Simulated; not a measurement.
# Li on Ni(111): change of the work function, part 3 of 4

Wanted: Δφ(θ) for Li/Ni(111), starting from the fcc site.

Plane-wave DFT, PBE, built-in PAW.

So far, work function, upper face (eV): step 2 (the clean slab) 5.07; step 3 (37 atoms, coverage 0.111 ML, cell 3x3) 3.19.

## 4. Adsorbate added, k-mesh 6×6×1, coverage 0.25 ML

System of this step: Li/Ni(111). The cell holds 17 atoms: 16 Ni and 1 Li. Cell: a = 4.978 Å, b = 4.978 Å, c = 26.224 Å, α = 90.0°, β = 90.0°, γ = 60.0°. Vacuum lies along c.

Another coverage, to see how the dipoles act on each other as their distance changes.

input.yaml reads:

```yaml
crystal:
  lattice:
    - [4.9780317395, 0.0, 0.0]
    - [2.4890158698, 4.3111019473, 0.0]
    - [0.0, 0.0, 26.2244640224]
  atoms:
    - { symbol: Ni, position: [0.0, 0.0, 0.3431909988], spin: 0.7 }
    - { symbol: Ni, position: [0.1666666667, 0.1666666667, 0.4206863079], spin: 0.72 }
    - { symbol: Ni, position: [0.3333333333, 0.3333333333, 0.4979238951], spin: 0.72 }
    - { symbol: Ni, position: [0.0, 0.0, 0.5743860473], spin: 0.7 }
    - { symbol: Ni, position: [0.0, 0.5, 0.3431909988], spin: 0.7 }
    - { symbol: Ni, position: [0.1666666667, 0.6666666667, 0.4206863079], spin: 0.72 }
    - { symbol: Ni, position: [0.3333333333, 0.8333333333, 0.4979238951], spin: 0.72 }
    - { symbol: Ni, position: [0.0, 0.5, 0.5743860473], spin: 0.7 }
    - { symbol: Ni, position: [0.5, 0.0, 0.3431909988], spin: 0.7 }
    - { symbol: Ni, position: [0.6666666667, 0.1666666667, 0.4206863079], spin: 0.72 }
    - { symbol: Ni, position: [0.8333333333, 0.3333333333, 0.4979238951], spin: 0.72 }
    - { symbol: Ni, position: [0.5, 0.0, 0.5743860473], spin: 0.7 }
    - { symbol: Ni, position: [0.5, 0.5, 0.3431909988], spin: 0.7 }
    - { symbol: Ni, position: [0.6666666667, 0.6666666667, 0.4206863079], spin: 0.72 }
    - { symbol: Ni, position: [0.8333333333, 0.8333333333, 0.4979238951], spin: 0.72 }
    - { symbol: Ni, position: [0.5, 0.5, 0.5743860473], spin: 0.7 }
    - { symbol: Li, position: [0.1666666667, 0.1666666667, 0.6568090012] }
magnetization:
  spin_polarized: true
kpoints:
  mp_grid: { grid: [6, 6, 1] }
hamiltonian:
  xc: pbe
scf:
  occupations: { method: fermi_dirac, width: 0.1 }
  convergence: { dr2_threshold: 1.0e-08 }
efield:
  axis: 3
  dipole_correction: true
  ramp_position: 0.97
  ramp_width: 0.06
relax:
  f_tol: 0.02
  max_steps: 60
  constraints: [{ sites: [0, 1, 4, 5, 8, 9, 12, 13] }]
output:
  dos: { projected: true, e_range: [-8, 4] }
  write_potential: true
  write_density: true
  volumetric_format: npy
  elf: true
```

Launch:

```
$ dft run input.yaml --threads 4 --pin off --max-ram 16384MiB --backend cpu --events-out ev --progress --plain --runs-dir out
```

Numbers of over 12 decimals in the logs are rounded to 6 here.

The log of the run:

```text
[...]
Crystal: 17 atoms, lattice volume = 562.798 Å³
Basis set: ecut = 420 eV, 10965 PW (Γ), exchange–correlation on 72×72×360 points (8 copies of the dense FFT grid, shifted against one another)
Bands: 182, of which v1, the nominal top of the filled ones, is band 146 counted from 1 (145 counted from 0)
Symmetry: 6 space group operations
k-points: 7 of 36 (time reversal used)
[...]
Starting moments: Σ|m| = 11.36 μB on 16 of 17 sites
[...]
SCF iter   1: F=—  HF=-93621.644215 eV  |F-HF|=—  |Δ(HF+E_count)|=         —  Δρ=2.68e-2 (↑1.01e-2 ↓2.68e-2)  dr2=1.36e1  dr2_m=9.42e-1  M=11.900 μB ∫|m|=12.510 μB  β_m=1.00  ethr=3.10e-3  p=-0.000 e·Å  D=-1.88e-7 V/Å  ΔV_dip=0.00 eV  dr2_dipole=1.17e-1  V_vac-E_F(+/−)=7.25/7.25 eV  ⟨swp⟩=9.7  Hψ=12663  notcnv=0  defer=162
[...]
SCF iter  19: F=-93636.242294 eV  HF=-93636.242294 eV  |F-HF|=7.71e-10  |Δ(HF+E_count)|=   2.52e-9  Δρ=5.46e-7 (↑2.19e-7 ↓5.46e-7)  dr2=2.75e-9  dr2_m=1.91e-10  M=10.034 μB ∫|m|=11.690 μB  ethr=1.45e-12  p=0.380 e·Å  D=1.22e-1 V/Å  ΔV_dip=-3.21 eV  dr2_dipole=3.47e-10  V_vac-E_F(+/−)=1.86/5.07 eV  ⟨swp⟩=13.6  Hψ=19864  notcnv=0
SCF 1 converged in 19 iterations: F = -93636.242294 eV  dr2 = 2.75e-9
[...]
relax step   1: F+E_penalty+E_count = -93636.24229400 eV  Δ(F+E_penalty+E_count) = +0.000e0 eV  max|allowed force component| = 4.842e-1 eV/Å  Δτ_max = 0.0000 Å  (19 SCF iters, accepted)
[...]
SCF iter   1: F=—  HF=-93636.290534 eV  |F-HF|=—  |Δ(HF+E_count)|=         —  Δρ=2.03e-3 (↑1.11e-3 ↓2.03e-3)  dr2=1.64e-1  dr2_m=8.55e-3  M=10.009 μB ∫|m|=11.666 μB  β_m=1.00  ethr=4.52e-5  p=0.380 e·Å  D=1.22e-1 V/Å  ΔV_dip=-3.21 eV  dr2_dipole=5.59e-2  V_vac-E_F(+/−)=1.89/5.09 eV  ⟨swp⟩=2.0  Hψ=7462  notcnv=0  defer=219
[...]
eigensolver tolerance schedule calibrated: the retry pair's looser diagonalisation under-reported the residual by θ = 0.20 (0.11/decade); ethr = c·dr2/N_el runs at the constant in force after the calibration composes with the one it found (an armed cap, an earlier calibration), c = 8.5e-2
[...]
SCF iter   2: F=—  HF=-93636.285485 eV  |F-HF|=—  |Δ(HF+E_count)|=   5.05e-3  Δρ=9.07e-4 (↑9.07e-4 ↓6.49e-4)  dr2=4.05e-2  dr2_m=1.79e-4  M=9.996 μB ∫|m|=11.652 μB  β_m=0.33  ethr=4.52e-5  p=0.375 e·Å  D=1.21e-1 V/Å  ΔV_dip=-3.16 eV  dr2_dipole=1.26e-2  V_vac-E_F(+/−)=1.92/5.08 eV  ⟨swp⟩=2.0  Hψ=2692  notcnv=0  defer=225
[...]
SCF iter  14: F=-93636.289677 eV  HF=-93636.289677 eV  |F-HF|=3.93e-10  |Δ(HF+E_count)|=  3.20e-10  Δρ=1.27e-7 (↑9.70e-8 ↓1.27e-7)  dr2=5.24e-10  dr2_m=2.28e-11  M=9.987 μB ∫|m|=11.639 μB  ethr=1.00e-12  p=0.360 e·Å  D=1.16e-1 V/Å  ΔV_dip=-3.03 eV  dr2_dipole=1.13e-10  V_vac-E_F(+/−)=2.04/5.07 eV  ⟨swp⟩=11.2  Hψ=15586  notcnv=0
SCF 2 converged in 14 iterations: F = -93636.289677 eV  dr2 = 5.24e-10
relax step   2: F+E_penalty+E_count = -93636.28967714 eV  Δ(F+E_penalty+E_count) = -4.738e-2 eV  max|allowed force component| = 2.474e-1 eV/Å  Δτ_max = 0.1675 Å  (14 SCF iters, accepted)
SCF iter   1: F=—  HF=-93636.297929 eV  |F-HF|=—  |Δ(HF+E_count)|=         —  Δρ=6.23e-4 (↑3.80e-4 ↓6.23e-4)  dr2=3.77e-3  dr2_m=3.50e-4  M=9.985 μB ∫|m|=11.637 μB  β_m=1.00  ethr=1.81e-5  p=0.360 e·Å  D=1.16e-1 V/Å  ΔV_dip=-3.03 eV  dr2_dipole=2.71e-4  V_vac-E_F(+/−)=2.04/5.07 eV  ⟨swp⟩=3.0  Hψ=5038  notcnv=0  defer=236
[...]
SCF iter  13: F=-93636.297174 eV  HF=-93636.297174 eV  |F-HF|=2.72e-9  |Δ(HF+E_count)|=   2.37e-9  Δρ=5.26e-7 (↑1.64e-7 ↓5.26e-7)  dr2=3.72e-9  dr2_m=3.91e-10  M=9.989 μB ∫|m|=11.642 μB  ethr=1.00e-12  p=0.359 e·Å  D=1.15e-1 V/Å  ΔV_dip=-3.03 eV  dr2_dipole=8.15e-10  V_vac-E_F(+/−)=2.05/5.07 eV  ⟨swp⟩=10.5  Hψ=16241  notcnv=0
SCF 3 converged in 13 iterations: F = -93636.297174 eV  dr2 = 3.72e-9
relax step   3: F+E_penalty+E_count = -93636.29717389 eV  Δ(F+E_penalty+E_count) = -7.497e-3 eV  max|allowed force component| = 1.270e-1 eV/Å  Δτ_max = 0.0269 Å  (13 SCF iters, accepted)
SCF iter   1: F=—  HF=-93636.301354 eV  |F-HF|=—  |Δ(HF+E_count)|=         —  Δρ=7.45e-4 (↑4.58e-4 ↓7.45e-4)  dr2=4.01e-3  dr2_m=5.25e-4  M=9.992 μB ∫|m|=11.644 μB  β_m=1.00  ethr=1.93e-5  p=0.359 e·Å  D=1.15e-1 V/Å  ΔV_dip=-3.03 eV  dr2_dipole=1.74e-5  V_vac-E_F(+/−)=2.05/5.07 eV  ⟨swp⟩=3.0  Hψ=5304  notcnv=0  defer=236
[...]
SCF iter  13: F=-93636.300620 eV  HF=-93636.300620 eV  |F-HF|=5.56e-9  |Δ(HF+E_count)|=  7.71e-10  Δρ=5.87e-7 (↑1.47e-7 ↓5.87e-7)  dr2=5.14e-9  dr2_m=3.02e-10  M=9.993 μB ∫|m|=11.647 μB  ethr=1.57e-12  p=0.357 e·Å  D=1.15e-1 V/Å  ΔV_dip=-3.01 eV  dr2_dipole=7.85e-10  V_vac-E_F(+/−)=2.06/5.07 eV  ⟨swp⟩=11.1  Hψ=16260  notcnv=0
SCF 4 converged in 13 iterations: F = -93636.300620 eV  dr2 = 5.14e-9
relax step   4: F+E_penalty+E_count = -93636.30061957 eV  Δ(F+E_penalty+E_count) = -3.446e-3 eV  max|allowed force component| = 6.350e-3 eV/Å  Δτ_max = 0.0297 Å  (13 SCF iters, accepted)
[...]
SCF converged after 13 iterations
Magnetization: 9.9930 μB (150.4965 up, 140.5035 down)
Absolute magnetization: 11.6589 μB (∫|ρ↑−ρ↓|, with the PAW one-centre terms)
[...]
Per-site moments (μB) at R_I (Å): [(0.699796, 1.026719), (0.712494, 1.026719), (0.688377, 1.013923), (0.563122, 1.013923), (0.699796, 1.026719), (0.710912, 1.015865), (0.688377, 1.013923), (0.563122, 1.013923), (0.699796, 1.026719), (0.710912, 1.015865), (0.688377, 1.013923), (0.563122, 1.013923), (0.699689, 1.026719), (0.710912, 1.015865), (0.672491, 1.015865), (0.637778, 1.027374), (-0.013678, 1.020693)]
Free energy (F): -93636.300620 eV
[...]
Internal energy: -93635.361155 eV  (E = F + TS)
E sigma→0 (E₀):  -93635.830887 eV
Entropy (-TS):   -0.939465 eV (-55.263 meV/atom)
Fermi energy:    3.356376 eV
Dipole field:    D = 0.114961 V/Å  (p = 0.357555 e·Å, saw-weighted, corrected)
Work function:   Φ+ = 2.0574 eV   Φ− = 5.0721 eV
[...]
--- Forces (eV/Å), atoms counted from 1 ---
  atom   1  Ni     0.00302579     0.00174694     0.15373806
  atom   2  Ni     0.00000000    -0.00000000    -0.08365052
  atom   3  Ni     0.00187742     0.00108393    -0.00108994
  atom   4  Ni     0.00025506     0.00014726     0.00309976
  atom   5  Ni    -0.00000000    -0.00349388     0.15373806
  atom   6  Ni     0.03119323    -0.01800942    -0.18156915
  atom   7  Ni    -0.00000000    -0.00216785    -0.00108994
  atom   8  Ni    -0.00000000    -0.00029451     0.00309976
  atom   9  Ni    -0.00302579     0.00174694     0.15373806
  atom  10  Ni     0.00000000     0.03601884    -0.18156915
  atom  11  Ni    -0.00187742     0.00108393    -0.00108994
  atom  12  Ni    -0.00025506     0.00014726     0.00309976
  atom  13  Ni     0.00000000     0.00000000     0.15807767
  atom  14  Ni    -0.03119323    -0.01800942    -0.18156915
  atom  15  Ni    -0.00000000     0.00000000    -0.00239197
  atom  16  Ni    -0.00000000     0.00000000     0.00634984
  atom  17  Li     0.00000000    -0.00000000    -0.00093865
  max |Σ_I F_I| component: 1.74e-5 eV/Å
--- Band table (eV; the first three rows and the last of 14) ---
  k-point 0 ↑: bands = [... 142 lower, 2.8183, 2.9550, 2.9550, 2.9556, 3.0127, 3.0127, 3.0276, 3.2681, ... 32 higher]
  k-point 1 ↑: bands = [... 142 lower, 2.7963, 2.8005, 2.8458, 2.8555, 2.8700, 2.9144, 2.9535, 3.0573, ... 32 higher]
  k-point 2 ↑: bands = [... 142 lower, 2.6312, 2.6468, 2.7434, 2.7479, 2.7656, 2.7941, 2.8294, 2.8384, ... 32 higher]
  k-point 6 ↓: bands = [... 142 lower, 3.3448, 3.3584, 3.3615, 3.4017, 3.4244, 3.4286, 3.4510, 3.4650, ... 32 higher]
--- Relaxed structure (4 steps of the walk, 4 accepted, 0 SCFs on fresh bases) ---
  F+E_penalty+E_count = -93636.30061957 eV   max|allowed force component| = 6.350e-3 eV/Å
  atoms:
[...]
- { symbol: Ni, position: [0.166667, 0.166667, 0.4206863079] }
    - { symbol: Ni, position: [0.333964, 0.333964, 0.498331] }
    - { symbol: Ni, position: [-0.00184902, -0.00184902, 0.574077] }
    - { symbol: Ni, position: [0.0, 0.500000, 0.3431909988] }
    - { symbol: Ni, position: [0.166667, 0.666667, 0.4206863079] }
    - { symbol: Ni, position: [0.333964, 0.832072, 0.498331] }
    - { symbol: Ni, position: [-0.00184902, 0.503698, 0.574077] }
    - { symbol: Ni, position: [0.500000, -1.7959490104895715e-17, 0.3431909988] }
    - { symbol: Ni, position: [0.666667, 0.166667, 0.4206863079] }
    - { symbol: Ni, position: [0.832072, 0.333964, 0.498331] }
    - { symbol: Ni, position: [0.503698, -0.00184902, 0.574077] }
    - { symbol: Ni, position: [0.500000, 0.500000, 0.3431909988] }
    - { symbol: Ni, position: [0.666667, 0.666667, 0.4206863079] }
    - { symbol: Ni, position: [0.833333, 0.833333, 0.496949] }
    - { symbol: Ni, position: [0.500000, 0.500000, 0.577413] }
    - { symbol: Li, position: [0.166667, 0.166667, 0.650451] }
```

Run time: 5.7 min. Hardware: 4 threads of Arm Neoverse V1, shared host; peak memory 3 GiB; 22 min of CPU time.

Step by step:

```
step  energy less that of the first step (eV)  largest force component (eV/Å)
   1                                   0.0000                          0.4842
   2                                  -0.0474                          0.2474
   3                                  -0.0549                          0.1270
   4                                  -0.0583                          0.0063
```

Forces are held to the 6 operations that the run works with; a distortion that breaks them can't arise in this run.

The atoms that moved most (Å):

```
atom      dx      dy      dz  length
Li17   0.000   0.000  -0.167   0.167
Ni16   0.000   0.000   0.079   0.079
Ni15   0.000   0.000  -0.026   0.026
 Ni4  -0.014  -0.008  -0.008   0.018
 Ni8   0.000   0.016  -0.008   0.018
Ni12   0.014  -0.008  -0.008   0.018
 Ni7   0.000  -0.005   0.011   0.012
Ni11  -0.005   0.003   0.011   0.012
```

The relaxed structure:

```
Ni Li
1.0
     4.97803    0.00000    0.00000
     2.48902    4.31110    0.00000
     0.00000    0.00000   26.22446
Ni Li
16 1
Cartesian
  0.0000 0.0000 9.0000
  1.2445 0.7185 11.0323
  2.4937 1.4398 13.0685
  -0.0138 -0.0080 15.0549
  1.2445 2.1556 9.0000
  2.4890 2.8741 11.0323
  3.7335 3.5871 13.0685
  1.2445 2.1715 15.0549
  2.4890 0.0000 9.0000
  3.7335 0.7185 11.0323
  4.9733 1.4398 13.0685
  2.5028 -0.0080 15.0549
  3.7335 2.1556 9.0000
  4.9780 2.8741 11.0323
  6.2225 3.5926 13.0322
  3.7335 2.1556 15.1423
  1.2445 0.7185 17.0577
```

This step gave:

```yaml
energy_at_zero_smearing: -93635.8309 eV
total_moment: 9.993 μB
work_function_upper_face: 2.057 eV
work_function_lower_face: 5.072 eV
dipole_along_the_normal: 0.3576 e·Å
step_between_the_vacuum_levels: -3.015 eV
```

The density of states has structure finer than the step of the table below, so its rows give means over 0.5 eV, whole bins alone (the curve runs from -8 to 1.98 eV). Peaks (eV: height): total -2.02: 58.4, -1.83: 54.9, -1.65: 81.2, -1.56: 76.4, -1.35: 69.1, -0.96: 89.3, -0.63: 64.3; up -2.26: 37.9, -2.17: 44.9, -2.05: 40.0, -1.65: 49.4, -1.56: 40.8, -1.14: 36.1, -0.69: 51.4; down -1.56: 35.7, -1.35: 53.9, -0.96: 63.6, -0.09: 34.8, -0.03: 40.4, 0.15: 33.0, 0.24: 35.0.

Density of states against energy, zero at the Fermi level; means over each step; values in states/eV a cell:

| energy (eV) | total | up | down |
| --- | --- | --- | --- |
| -7.5 | 0.947 | 0.468 | 0.479 |
| -7.0 | 2.15 | 1.07 | 1.07 |
| -6.5 | 1.88 | 0.958 | 0.924 |
| -6.0 | 2.55 | 1.30 | 1.26 |
| -5.5 | 2.82 | 1.47 | 1.35 |
| -5.0 | 6.13 | 3.68 | 2.45 |
| -4.5 | 8.53 | 6.08 | 2.44 |
| -4.0 | 18.6 | 11.7 | 6.89 |
| -3.5 | 22.6 | 13.1 | 9.53 |
| -3.0 | 25.1 | 13.9 | 11.2 |
| -2.5 | 35.6 | 21.8 | 13.8 |
| -2.0 | 43.2 | 25.4 | 17.8 |
| -1.5 | 49.7 | 21.5 | 28.2 |
| -1.0 | 44.3 | 26.6 | 17.7 |
| -0.5 | 42.8 | 20.5 | 22.4 |
| 0.0 | 28.5 | 2.89 | 25.6 |
| 0.5 | 10.6 | 2.75 | 7.87 |
| 1.0 | 5.38 | 2.44 | 2.94 |
| 1.5 | 8.13 | 3.92 | 4.20 |

Projected DOS per atom over height of the atomic layer and energy from the Fermi level. Layers: Ni4 Ni4 Ni4 Ni4 Li from below.

Ten even steps from '_' (0.00 states/eV) to '@' (3.36 states/eV), each cell a mean:
```
________..
________..
..........
::::::::__
++====++__
%%####@@__
@@####%%__
@@####%%__
%%****@@__
########__
==++++++__
--==++--__
::====::__
..----..__
__....____
__....____
__________
__________
__________
__________
__________
__________
```
Columns: height of the atomic layer (Å) from 9 to 17.1; rows upwards: energy from the Fermi level (eV) from -7.96 to 1.95.

Projected DOS per atom, spin up over height of the atomic layer and energy from the Fermi level. Layers: Ni4 Ni4 Ni4 Ni4 Li from below.

Ten even steps from '_' (0.00 states/eV) to '@' (2.12 states/eV), each cell a mean:
```
________..
________..
__________
______..__
__________
++++****__
@@##**@@__
##++++++__
##====##__
%%##**%%__
==++++==__
--------__
::====::__
..----..__
__::::____
__....____
__________
__________
__________
__________
__________
__________
```
Columns: height of the atomic layer (Å) from 9 to 17.1; rows upwards: energy from the Fermi level (eV) from -7.96 to 1.95.

Projected DOS per atom, spin down over height of the atomic layer and energy from the Fermi level. Layers: Ni4 Ni4 Ni4 Ni4 Li from below.

Ten even steps from '_' (0.00 states/eV) to '@' (1.87 states/eV), each cell a mean:
```
________..
________..
..........
--------__
@@%%##%%__
%%****%%__
**++++++__
@@####@@..
##****%%__
--======__
--======__
::====::__
..----::__
..::::..__
__....____
__________
__________
__________
__________
__________
__________
__________
```
Columns: height of the atomic layer (Å) from 9 to 17.1; rows upwards: energy from the Fermi level (eV) from -7.96 to 1.95.

Site moment by atom:

| atom | site moment (μB) |
| --- | --- |
| Ni1 | 0.700 |
| Ni2 | 0.712 |
| Ni3 | 0.688 |
| Ni4 | 0.563 |
| Ni5 | 0.700 |
| Ni6 | 0.711 |
| Ni7 | 0.688 |
| Ni8 | 0.563 |
| Ni9 | 0.700 |
| Ni10 | 0.711 |
| Ni11 | 0.688 |
| Ni12 | 0.563 |
| Ni13 | 0.700 |
| Ni14 | 0.711 |
| Ni15 | 0.672 |
| Ni16 | 0.638 |
| Li17 | -0.014 |

Spin density in the ca plane at fractional y = 0.167, with atoms of Ni and Li within 0.2 Å of it.

Values in units of 1e-1 e/Å³, 7 rows by 16 columns, each cell a mean:
```
 0.2  0.3 -0.1  0.0  0.1  0.4  0.1  0.2  0.0  0.0  0.0  0.0  0.0  0.0  0.0  0.0
 0.0  0.0  1.1  3.2  0.0  0.0  0.0  0.0  0.0  0.0  0.0  0.0  0.0  0.0  0.0  0.0
-0.1 -0.1  2.6  7.7 -0.1 -0.1 -0.1 -0.1  0.0  0.0  0.0  0.0  0.0  0.0  0.0  0.0
 0.1  0.2  0.0  0.2  0.0  0.2  0.1  0.2  0.0  0.0  0.0  0.0  0.0  0.0  0.0  0.0
 0.1  0.2  0.1  0.3  0.0  0.2  0.0  0.1  0.0  0.0  0.0  0.0  0.0  0.0  0.0  0.0
-0.1 -0.1  2.9  8.6 -0.1 -0.1 -0.1 -0.1 -0.1  0.0  0.0  0.0  0.0  0.0  0.0  0.0
 0.0  0.0  0.8  2.3  0.0  0.0  0.0  0.0  0.0  0.0  0.0  0.0  0.0  0.0  0.0  0.0
```
Columns run along c (16.0 Å, from fractional 0.31 to 0.92 of the cell), rows up along a (5.0 Å). Atoms in or near the plane, at fractional coordinates: Ni at (0.42, 0.17), Ni at (0.42, 0.67), Li at (0.65, 0.17).

Electrostatic potential energy in the ca plane at fractional y = 0.167, with atoms of Ni and Li within 0.2 Å of it. With pseudopotentials it is smooth inside the atoms' cores, unlike the true potential.

Values in eV, 7 rows by 16 columns, each cell a mean:
```
 -5 -12   2   1  -3 -13  -4 -11   5   5   5   6   6   6   6   7
  3   0 -14 -25   1   0   3   1   7   7   6   6   6   6   6   7
  5   3 -21 -33   2   4   5   4   7   7   6   6   6   6   6   7
 -3  -9  -1  -6  -2  -9  -2  -8   6   6   6   6   6   6   6   7
 -1  -7  -3  -9  -1  -7  -1  -5   2  -1   4   6   6   6   6   7
  5   3 -22 -34   2   4   5   4  -8 -20   3   6   6   6   6   7
  2  -1 -12 -22   1   0   3   0  -2  -8   3   6   6   6   6   7
```
Columns run along c (16.0 Å, from fractional 0.31 to 0.92 of the cell; values clipped at the 3rd and 97th percentile), rows up along a (5.0 Å). Atoms in or near the plane, at fractional coordinates: Ni at (0.42, 0.17), Ni at (0.42, 0.67), Li at (0.65, 0.17).

Valence density in the ca plane at fractional y = 0.167, with atoms of Ni and Li within 0.2 Å of it. It is the smooth field of the valence electrons, not physical close to the nuclei.

Ten steps, logarithmic in the rise over the least value, from '0' (0 e/Å³) to '9' (43 e/Å³), each cell a mean:
```
01232101111112321123210000000000000000000000
01221111111112321112210000000000000000000000
01111113542111111111100000000000000000000000
00111126984111100001100000000000000000000000
00111127984111100001100000000000000000000000
01111114652111110011100000000000000000000000
01221111211112211112210000000000000000000000
01232101111112321123210000000000000000000000
01221112321112211112110000000000000000000000
00111125763111110011100033100000000000000000
00011127984111100001100156300000000000000000
00111125873111110011100134100000000000000000
01121112331111111112110000000000000000000000
```
Columns run along c (16.0 Å, from fractional 0.31 to 0.92 of the cell), rows up along a (5.0 Å). Atoms in or near the plane, at fractional coordinates: Ni at (0.42, 0.17), Ni at (0.42, 0.67), Li at (0.65, 0.17).

The relaxation took 4 steps and lowered the energy by 0.058 eV; the largest force on the free atoms ends at 0.0063 eV/Å.

By hand: a sheet of dipoles makes a step −p/(ε₀A) in the electron's potential. With e/ε₀ = 180.95 V·Å, p = 0.3576 e·Å and A = 21.46 Å², that is −180.95 × (0.3576) / 21.46 = -3.015 eV, and the two vacuum levels of the run differ by -3.015 eV.

The covered face has 2.06 eV, -3.01 eV against the clean one; the bare back face has moved by -0.01 eV, a measure of how thin the slab is.

(Part 3 of 4 ends here.)

[Logs are printed without paths, hosts, clocks, repeated set-up lines and the standing remarks that a program may print on its own settings, such as how far it seeks lower states.]

[Hosts, paths, dates, database ids (printed as entryN), source tags and the programs' standing remarks are cut or masked in the printed files.]

[Maps of the electrostatic potential energy from the program leave out the sawtooth potential of an applied field or a dipole correction, so their vacuum need not be flat; planar profiles and work functions include it.]

[The density of states shown here was stored with 400 of the rows of the run's finer table, so its peaks can read low, often by over a quarter, or be missed, and its means over a window can be off by a tenth or more.]
